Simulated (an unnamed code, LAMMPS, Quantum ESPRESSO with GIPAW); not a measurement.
# B8Mg3O15: from melt to NMR spectrum

Wanted: shifts and quadrupolar couplings for each kind of site, and the spectra that follow. The system is a borate glass of 26 atoms, B8Mg3O15.

Report form: the programs' logs are mostly left out.

## Step 1: Making the glass

A glass has no crystal structure to start from, so one is made by melting and cooling. A pair potential does this in seconds, where DFT would need days.

4 B2O3 and 3 MgO are placed at random in a cube, melted at 3000 K and cooled at 20 K/ps under a pair potential with partial charges, then annealed from 600 K and put through a short minimisation. The parameters are a working set for making starting structures, not a validated force field for this composition.

The input, glass.data:

```
glass

26 atoms
3 atom types

0 6.7533 xlo xhi
0 6.7533 ylo yhi
0 6.7533 zlo zhi

Masses

1 10.810 # B
2 24.305 # Mg
3 15.999 # O

Atoms # charge

1 1 1.4175 2.3931 5.6469 1.4549
2 1 1.4175 0.8526 1.7473 5.7729
3 1 1.4175 1.1682 3.7227 2.6956
4 1 1.4175 0.1171 3.2305 0.4841
5 1 1.4175 3.4135 2.2839 2.4116
6 1 1.4175 5.0426 6.1308 5.1549
7 1 1.4175 3.1930 3.6681 1.1406
8 1 1.4175 6.0822 3.9483 3.8052
9 2 0.9450 0.7871 3.2411 4.6378
10 2 0.9450 1.9044 2.0888 1.0627
11 2 0.9450 4.7956 1.1000 4.6869
12 3 -0.9450 1.3241 4.5022 6.2018
13 3 -0.9450 2.7394 5.6242 3.6755
14 3 -0.9450 4.5264 6.6645 1.0502
15 3 -0.9450 0.3505 0.7288 1.5323
16 3 -0.9450 3.0137 0.7192 3.3129
17 3 -0.9450 5.5335 1.2530 2.6090
18 3 -0.9450 4.1813 4.0691 3.7033
19 3 -0.9450 0.6905 5.8843 2.4519
20 3 -0.9450 0.5129 6.2769 5.5408
21 3 -0.9450 6.5575 0.2982 3.6643
22 3 -0.9450 2.4687 2.4585 5.1001
23 3 -0.9450 5.6733 5.2531 6.7037
24 3 -0.9450 5.0380 2.8368 0.5523
25 3 -0.9450 3.0052 6.4758 5.9266
26 3 -0.9450 5.0252 3.1739 5.1437
```

The input, in.glass:

```
units metal
atom_style charge
boundary p p p
read_data glass.data
pair_style hybrid/overlay coul/dsf 0.25 8.0 buck 7.0 pedone 4.0
pair_coeff * * coul/dsf
pair_coeff 1 1 buck 484.4 0.35 0.0 # B-B
pair_coeff 1 1 pedone 0.0 1.0 1.0 20.0 # short-range wall
pair_coeff 1 2 pedone 0.0 1.0 1.0 20.0 # short-range wall
pair_coeff 1 3 buck 206941.81 0.124 35.0018 # B-O
pair_coeff 1 3 pedone 0.0 1.0 1.0 0.3 # short-range wall
pair_coeff 2 2 pedone 0.0 1.0 1.0 20.0 # short-range wall
pair_coeff 2 3 buck 32652.64 0.178 27.281 # Mg-O
pair_coeff 2 3 pedone 0.0 1.0 1.0 0.3 # short-range wall
pair_coeff 3 3 buck 9022.79 0.265 85.0921 # O-O
pair_coeff 3 3 pedone 0.0 1.0 1.0 30.0 # short-range wall
neigh_modify every 1 delay 0 check yes one 4000
minimize 1e-6 1e-6 300 3000
reset_timestep 0
timestep 0.001
velocity all create 3000 6202 mom yes rot yes
thermo_style custom step temp pe press vol density
thermo 5000
fix 1 all nvt temp 3000 3000 0.1
run 20000
unfix 1
timestep 0.002
thermo 5625
dump 1 all custom 13500 quench.dump id type xs ys zs
dump_modify 1 sort id
fix 2 all nvt temp 3000 300 0.1
run 67500
unfix 2
undump 1
thermo 2500
fix 3 all nvt temp 600 300 0.1
run 15000
unfix 3

minimize 1e-10 1e-8 2000 20000
write_dump all custom final.dump id type xs ys zs modify sort id
```

Command:

```console
$ lmp -in in.glass -log none -nocite
```

## Step 2: DFT relaxation

Shieldings move by ppm for hundredths of an ångström, so the atoms must first be relaxed by DFT. Cell and atoms are free.

This step: DFT, PBE, plane waves, PAW, scalar-relativistic, relaxation; PAW set soft_1 (unnamed code).

The input, input.yaml:

```yaml
crystal:
  lattice:
    - [6.7533, 0.0, 0.0]
    - [0.0, 6.7533, 0.0]
    - [0.0, 0.0, 6.7533]
  atoms:
    - { symbol: B, position: [0.511798, 0.241233, 0.876509] }
    - { symbol: B, position: [0.904002, 0.651331, 0.676185] }
    - { symbol: B, position: [0.891631, 0.934488, 0.959026] }
    - { symbol: B, position: [0.597224, 0.213673, 0.277272] }
    - { symbol: B, position: [0.233223, 0.509955, 0.158259] }
    - { symbol: B, position: [0.960491, 0.891241, 0.362138] }
    - { symbol: B, position: [0.994347, 0.32254, 0.87962] }
    - { symbol: B, position: [0.466314, 0.973254, 0.57786] }
[... 14 atom lines left out ...]
    - { symbol: O, position: [0.538483, 0.427429, 0.794879] }
    - { symbol: O, position: [0.108792, 0.398085, 0.034737] }
    - { symbol: O, position: [0.922749, 0.12826, 0.890017] }
    - { symbol: O, position: [0.544295, 0.210587, 0.077951] }
  symmetry: { detect: false }
kpoints:
  mp_grid: { grid: [2, 2, 2] }
scf:
  occupations: { method: fermi_dirac, width: 0.05 }
hamiltonian:
  xc: pbe
  pseudopotentials: { kind: paw, paw: { folder: soft_1 } }
output:
  forces: true
  stress: true
relax:
  f_tol: 0.04
  max_steps: 100
  escape_saddle: false
  cell: { stress_tol: 0.4, fix: [] }
```

Command:

```console
$ dft run input.yaml --threads 4 --pin off --max-ram 14336MiB --backend cpu --events-out ev --progress --plain --runs-dir out
```

It took 3 min on 4 threads of Arm Neoverse V1, shared host; peak memory 0.96 GiB; 12 min of CPU time.

Relaxation path (22 of 52):

```csv
step,energy less that of the first step (eV),largest force component (eV/Å),pressure (GPa),volume (Å³)
1,0.0000,4.2567,-6.48,308.00
3,-1.9043,0.9904,0.08,305.64
6,-2.5431,0.4582,-0.36,308.38
8,-2.7742,0.5473,-0.28,308.73
11,-2.8367,0.5322,1.30,298.67
13,-2.9595,0.3264,0.26,297.97
16,-2.9804,0.0439,0.04,299.87
18,-2.9835,0.0268,0.02,299.13
20,-3.0878,0.1909,-0.02,299.47
23,-3.1098,0.0881,-0.06,298.89
25,-3.1205,0.0738,-0.04,297.53
28,-3.1665,0.3238,-0.06,296.91
30,-3.2019,0.4329,-0.24,296.46
33,-3.2549,0.2035,0.29,293.90
35,-3.2780,0.0870,0.06,293.07
37,-3.3108,0.4008,-0.76,288.86
40,-3.8196,1.0004,0.42,278.13
42,-3.5271,3.2704,2.19,280.59
45,-4.1379,0.2890,0.23,276.68
47,-4.1524,0.1459,-0.03,277.53
50,-4.1575,0.0439,0.01,277.44
52*,-4.1675,0.0117,0.03,277.52
```

Relaxation steps marked * repeat the geometry before them on a plane-wave basis chosen anew for their cell, so energy and pressure can jump there. Other such steps can lie between the rows shown. Relaxation steps 11, 13, 22, 29, 32, 42 were tried and not accepted.

```csv
cell as run,before,after,change
a (Å),6.753,7.191,+6.5 %
b (Å),6.753,6.295,-6.8 %
c (Å),6.753,6.464,-4.3 %
α (°),90.00,75.45,-16.2 %
β (°),90.00,101.24,+12.5 %
γ (°),90.00,90.23,+0.3 %
volume (Å³/atom),11.85,10.67,-9.9 %
```

The atoms that moved most (Å, as changes of fractional coordinates times the final cell):

```csv
atom,dx,dy,dz,length
O14,-1.210,0.611,-0.376,1.407
O16,0.735,0.885,0.658,1.325
O12,-0.620,-0.405,-1.006,1.249
B2,0.877,0.259,0.525,1.055
O13,-0.441,0.589,-0.703,1.017
Mg9,-0.386,0.820,-0.328,0.964
O17,0.076,0.765,0.484,0.909
O20,0.288,-0.600,0.297,0.729
```

The relaxed structure:

```xyz
26
Lattice="7.1600 0.0269 -0.6706 0.0269 6.2427 0.8114 -0.6706 0.8114 6.3777" Properties=species:S:1:pos:R:3 pbc="T T T"
B     3.1123    1.7790    5.5769
B     6.9141    4.8978    4.7598
B     5.8628    6.4119    6.4787
B     4.4116    1.7243    1.5387
B     1.2925    3.0696    0.9496
B     6.4607    6.3691    2.6315
B     6.5760    2.5051    5.1270
B     3.3967    6.6179    4.2830
Mg    6.4492    3.3861    2.0691
Mg    3.0769    4.7043    5.9124
Mg    3.1230    3.5502    3.0751
O     1.6718    3.9045   -0.1256
O     4.4164    3.1950    1.3646
O    -1.2550    1.3626    2.5025
O     1.3012    3.4150    2.2443
O     7.0780    5.8312    3.7131
O     3.6370    1.5232    2.7770
O     3.4324    5.3390    3.8988
O     5.8571    5.2133    5.8107
O     3.0736    0.5438    4.8655
O     6.4969    3.5305    4.1879
O     6.4008    5.5060    1.4941
O     3.0015    2.9661    4.9682
O     0.7753    1.8213    0.5912
O     5.9366    1.3201    4.9263
O     3.9409    0.8205    0.5387
```

## Step 3: Electric field gradients

Nuclei with spin above ½ feel the field gradient, which sets the width and offset of their lines. It is a ground-state property, so one SCF run gives it.

This step: DFT, PBE, plane waves, PAW, scalar-relativistic, field gradients; PAW set soft_1, on the relaxed atoms.

The input, input.yaml:

```yaml
crystal:
  lattice:
    - [7.16001615, 0.02692492, -0.67062637]
    - [0.02692492, 6.24272507, 0.8113692]
    - [-0.67062637, 0.8113692, 6.37772352]
  atoms:
    - { symbol: B, position: [0.51910524, 0.1647056, 0.90807095] }
    - { symbol: B, position: [1.03509474, 0.68019443, 0.76862361] }
[... 18 atom lines left out ...]
    - { symbol: O, position: [0.97107551, 0.47051519, 0.69889812] }
    - { symbol: O, position: [0.91157137, 0.84918304, 0.22209019] }
    - { symbol: O, position: [0.49118695, 0.37118405, 0.78341279] }
    - { symbol: O, position: [0.11365247, 0.2823209, 0.06872607] }
    - { symbol: O, position: [0.90892351, 0.096321, 0.85574726] }
    - { symbol: O, position: [0.56209142, 0.11220815, 0.12929461] }
  symmetry: { detect: false }
kpoints:
  mp_grid: { grid: [2, 2, 2] }
scf:
  occupations: { method: fixed }
hamiltonian:
  xc: pbe
  pseudopotentials: { kind: paw, frozen_core: stored, paw: { folder: soft_1 } }
output:
  forces: true
  stress: true
  efg: { quadrupole_moments_barn: { B: 0.04059, Mg: 0.1994, O: -0.02558 } }
  write_density: true
  write_potential: true
  elf: true
  volumetric_format: npy
```

Wall time 6.2 s (4 threads); peak memory 0.88 GiB; 24 s of CPU time.

The largest coupling is 10.5 MHz, on Mg10 (Mg[5]).

## Step 4: The SCF step for GIPAW

gipaw.x reads the ground state of pw.x, so the SCF is repeated there with files that carry the core reconstruction and a tight threshold.

A patched development version of Quantum ESPRESSO. The PAW files were made with ld1.x from the pslibrary 1.0.0 recipes, with GIPAW reconstruction switched on.

The input, scf.in:

```
&control
  calculation = 'scf'
  prefix = 'x'
  outdir = './tmp/'
  pseudo_dir = './'
/
&system
  ibrav = 0
  nat = 26
  ntyp = 3
  ecutwfc = 60
  ecutrho = 390
  nbnd = 72
  nosym = .true.
/
&electrons
  conv_thr = 1.0d-09
  mixing_beta = 0.7
  electron_maxstep = 100
/
ATOMIC_SPECIES
  B 10.810 B.pbe-n-kjpaw_psl.1.0.0-gipaw.UPF
  Mg 24.305 Mg.pbe-spnl-kjpaw_psl.1.0.0-gipaw.UPF
  O 15.999 O.pbe-n-kjpaw_psl.1.0.0-gipaw.UPF
CELL_PARAMETERS angstrom
  7.16001615 0.02692492 -0.67062637
  0.02692492 6.24272507 0.81136920
  -0.67062637 0.81136920 6.37772352
ATOMIC_POSITIONS crystal
  B 0.51910524 0.16470560 0.90807095
  B 1.03509474 0.68019443 0.76862361
  B 0.90891494 0.89349655 0.99774177
  B 0.64134532 0.23723814 0.27852253
  B 0.18884273 0.47684771 0.10808817
  B 0.93504775 0.96577869 0.38805908
  B 0.99912459 0.28352485 0.87287624
  B 0.52713910 0.97953492 0.60237568
[... 14 atom lines left out ...]
  O 0.49118695 0.37118405 0.78341279
  O 0.11365247 0.28232090 0.06872607
  O 0.90892351 0.09632100 0.85574726
  O 0.56209142 0.11220815 0.12929461
K_POINTS automatic
  2 2 2 1 1 1
```

Command:

```console
$ mpirun -np 4 pw.x -nk 2 -in scf.in > scf.out
```

## Step 5: Magnetic response

Linear response to a magnetic field of long wavelength gives the induced current, and from it the shielding tensor of every atom at once.

The input, nmr.in:

```
&inputgipaw
  job = 'nmr'
  prefix = 'x'
  tmp_dir = './tmp/'
  restart_mode = 'from_scratch'
  verbosity = 'low'
  q_gipaw = 0.01
  spline_ps = .true.
  conv_threshold = 1.0d-12
  use_nmr_macroscopic_shape = .false.
  pawproj(1) = .true.
  pawproj(2) = .true.
  pawproj(3) = .true.
/
```

Command:

```console
$ mpirun -np 4 gipaw.x -in nmr.in > nmr.out
```

This build of gipaw.x prints that it isn't audited and that its numbers are no references by themselves.

The f-sum rule, a check on cutoff and mesh, is missed by at most 0.024 electrons on its diagonal, or 9.2e-4 an atom.

## Step 6: NMR parameters atom by atom

To read the numbers as a spectroscopist would, each atom is sorted by its first and second neighbours.

Shifts follow from reference lines fitted to measured solids with this functional and these files. 11B: δ = (94.1 − σ) / 0.982, zero at BF3·OEt2, fitted to 4 measured sites in BN, Ca(BH4)2, CaB2Si2O8 and Na2Al2B2O7, with a scatter of 0.19 ppm (standard error over the points kept); 17O: δ = (263.5 − σ) / 1.182, zero at liquid water, fitted to 7 measured sites in Al2O3, Li2SO4·H2O, MgO, Na2Si2O5 and SiO2, with a scatter of 5.0 ppm (standard error over the points kept). Those crystals were relaxed in atoms and cell by the unnamed code on the PAW set used for this model (soft_1). The σ that goes into the lines is σ_iso plus the shape term of a spherical sample, 8.1 ppm here. No line is used for 25Mg: fewer than four measured compounds were at hand. NaBH4 (an ordered model of a disordered phase, 8 ppm off the line) was left out of the boron fit. Of the shifts, some of 17O (fitted from -8 to 109 ppm) lie beyond the fitted range, where the error can exceed the scatter.

The shieldings hold no macroscopic shape term. Neighbours count within bond cut-offs, each next neighbour once, also across a shared edge; Qn counts bridges to any network cation, and angles are those at anions between two network cations; modifiers count anions within a fixed reach (Li 2.6, Na and Ca 3.0, Sr 3.2, Ba 3.4, K 3.45 Å to O), and bonds to H stay out of an anion's mean; (×n) marks like atoms. Qn is a tetrahedron with n bridging anions; a number in brackets is a coordination number. C_Q is for 11B, 17O and 25Mg.

```csv
atom,surroundings,further,mean bond (Å),bridge angle (°),σ_iso (ppm),span (ppm),δ_iso (ppm),C_Q (MHz),η_Q
B1,B[3],next 2 B,1.374,128,71.4,39.3,14.9,2.35,0.41
B2,B[4],next 4 B,1.494,120,86.1,16.1,0.0,-0.43,0.42
B3,B[3],next 3 B,1.382,131,70.7,17.4,15.6,2.52,0.30
B4,B[4],next 3 B,1.485,129,85.2,15.9,0.8,0.81,0.59
B5,B[3],next 2 B,1.384,113,64.0,48.8,22.4,2.94,0.36
B6,B[3],next 3 B,1.385,135,72.6,32.8,13.7,2.69,0.34
B7,B[3],next 3 B,1.374,122,69.3,5.7,17.0,2.41,0.03
B8,B[3],next 2 B,1.380,128,71.3,49.7,15.0,2.31,0.51
Mg9,Mg[5],-,2.127,-,565.6,34.9,-,-7.16,0.81
Mg10,Mg[5],-,2.078,-,553.4,25.7,-,10.54,0.34
Mg11,Mg[5],-,2.054,-,553.3,31.8,-,6.60,0.70
O12,bridging B-O-B,near 1 Mg,1.457,105,164.5,152.9,77.0,6.76,0.64
O13,non-bridging B-O,near 3 Mg,1.481,-,213.4,34.6,35.5,-3.56,0.41
O14,bridging B-O-B,near 1 Mg,1.464,125,157.4,141.6,82.9,6.51,0.77
O15,non-bridging B-O,near 2 Mg,1.340,-,159.1,214.0,81.6,5.40,0.18
O16,bridging B-O-B,-,1.384,143,168.9,134.4,73.2,-7.42,0.78
O17,bridging B-O-B,near 1 Mg,1.421,130,161.5,122.8,79.5,-5.81,0.53
O18,non-bridging B-O,near 2 Mg,1.336,-,175.4,179.9,67.8,-3.58,0.98
O19,bridging B-O-B,-,1.448,121,134.3,153.3,102.5,-5.75,0.71
O20,bridging B-O-B,near 1 Mg,1.430,126,157.8,129.4,82.7,-5.05,0.18
O21,bridging B-O-B,near 1 Mg,1.466,113,173.8,124.9,69.1,4.63,0.95
O22,bridging B-O-B,near 1 Mg,1.416,138,141.9,161.5,96.1,-6.18,0.45
O23,non-bridging B-O,near 2 Mg,1.339,-,177.5,174.5,66.0,-3.43,0.96
O24,bridging B-O-B,-,1.383,120,122.2,208.9,112.7,-5.00,0.74
O25,bridging B-O-B,-,1.367,133,148.4,172.2,90.6,-6.34,0.58
O26,bridging B-O-B,-,1.392,131,162.7,149.4,78.5,-6.20,0.29
```

Gathered by surroundings (P_Q = |C_Q| (1 + η²/3)^½):

```csv
nucleus,surroundings,atoms,scale,mean (ppm),range (ppm),mean P_Q (MHz)
11B,B[3],6,δ_iso,16.5,13.7 to 22.4,2.59
11B,B[4],2,δ_iso,0.4,0.0 to 0.8,0.65
17O,bridging B-O-B,11,δ_iso,85.9,69.1 to 112.7,6.36
17O,non-bridging B-O,4,δ_iso,62.7,35.5 to 81.6,4.28
25Mg,Mg[5],3,σ_iso,557.4,553.3 to 565.6,8.59
```

Simulated spectrum: 11B fast MAS, 9.4 T (128.4 MHz), central transition to second order, lines broadened by 1.2 ppm; rigid lattice, with dipolar and J couplings and satellite transitions left out.

```tsv
δ (ppm)	intensity
26.7	0.00
25.4	0.00
24.0	0.00
22.7	0.00
21.3	0.00
20.0	0.02
18.6	0.03
17.3	0.03
15.9	0.04
14.6	0.09
13.2	0.23
11.9	0.23
10.5	0.26
9.2	0.29
7.8	0.28
6.5	0.27
5.1	0.28
3.8	0.34
3.7	0.34
2.4	0.24
1.1	0.29
-0.3	1.00
-1.6	0.25
-3.0	0.08
-4.3	0.06
-5.7	0.05
-7.0	0.02
-8.4	0.01
-9.7	0.01
-11.1	0.01
-12.4	0.00
-13.8	0.00
-15.1	0.00
-16.5	0.00
-17.8	0.00
-19.2	0.00
-20.4	0.00
```

Well-separated maxima, weaker and overlapping ones left out (ppm: height): 3.7: 0.34, -0.3: 1.00.

Simulated spectrum: 17O fast MAS, 7.05 T (40.7 MHz), central transition to second order, lines broadened by 8 ppm; rigid lattice, with dipolar and J couplings and satellite transitions left out.

δ (ppm), intensity and a bar:
```
      166       0.00 
      146       0.00 
      126       0.00 
      106       0.03 #
       86       0.06 ##
       66       0.26 ########
       46       0.52 ################
       26       0.71 #####################
        6       0.97 #############################
        3       1.00 ##############################
      -14       0.78 #######################
      -34       0.73 ######################
      -54       0.62 ###################
      -74       0.50 ###############
      -94       0.43 #############
     -114       0.34 ##########
     -134       0.29 #########
     -154       0.23 #######
     -174       0.16 #####
     -194       0.11 ###
     -214       0.11 ###
     -234       0.07 ##
     -254       0.05 ##
     -274       0.04 #
     -294       0.03 #
     -314       0.02 #
     -334       0.02 #
     -354       0.01 
     -374       0.01 
     -394       0.01 
     -414       0.01 
     -434       0.00 
     -454       0.00 
     -474       0.00 
     -494       0.00 
     -514       0.00 
     -532       0.00
```

Well-separated maxima, weaker and overlapping ones left out (ppm: height): 3: 1.00.

## Step 7: Summary of results

```json
{
 "non-bridging anions per network cation": "0.50",
 "share of four-coordinate boron": "2 of 8",
 "11B, B with 3 neighbours": "6 atoms, mean δ_iso 16.5 ppm, mean P_Q 2.59 MHz",
 "11B, B with 4 neighbours": "2 atoms, mean δ_iso 0.4 ppm, mean P_Q 0.65 MHz",
 "17O, bridging B-O-B": "11 atoms, mean δ_iso 85.9 ppm, mean P_Q 6.36 MHz",
 "17O, non-bridging B-O": "4 atoms, mean δ_iso 62.7 ppm, mean P_Q 4.28 MHz",
 "25Mg, Mg with 5 neighbours": "3 atoms, mean σ_iso 557.4 ppm, mean P_Q 8.59 MHz"
}
```

What this shows: The 26 atoms fall into 5 classes of surroundings; 11B covers δ_iso 0.0 to 22.4 ppm over B[3] and B[4]. Higher coordination shields B: the mean shift drops by 16 ppm for each further neighbour. Planar BO3 has the far larger coupling (P_Q 2.6 against 0.6 MHz), which broadens its line and pulls it towards the narrow BO4 line, the more so the weaker the magnet. Non-bridging oxygens have smaller couplings than bridging ones (mean P_Q 4.3 against 6.4 MHz), as their bonds to the modifiers are more ionic. Over the 6 sites of class B[3], δ_iso falls with the mean bridging angle, by 0.38 ppm for each degree (correlation -0.96; few points, so a rough guide). The cell shrank by 9.9 % in volume. The shares of structural units belong to this one small cell, cooled at 20 K/ps, and are not those of a real glass; strain and the lack of motion tend to raise C_Q of tetrahedral and modifier sites. Four-coordinate boron with a non-bridging oxygen, which this model holds, is rare in real glasses and comes from the quench potential. In tests on four oxide crystals this set-up gave field gradients 4 to 9 % above those of a second PAW code at oxygen, and 6 % below at Al in corundum. The k mesh (2×2×2, shifted) is coarse and was not converged for this cell.

[Logs are printed without paths, hosts, clocks, repeated set-up lines and the standing remarks that a program may print on its own settings, such as how far it seeks lower states.]

[Hosts, paths, dates, database ids (printed as entryN), source tags and the programs' standing remarks are cut or masked in the printed files.]

[Where a shifted k mesh is named, it is that of the shielding runs; field gradients and relaxations by the unnamed code can have run on the unshifted mesh.]

[This study's Quantum ESPRESSO runs used a patched development version (8.0dev).]
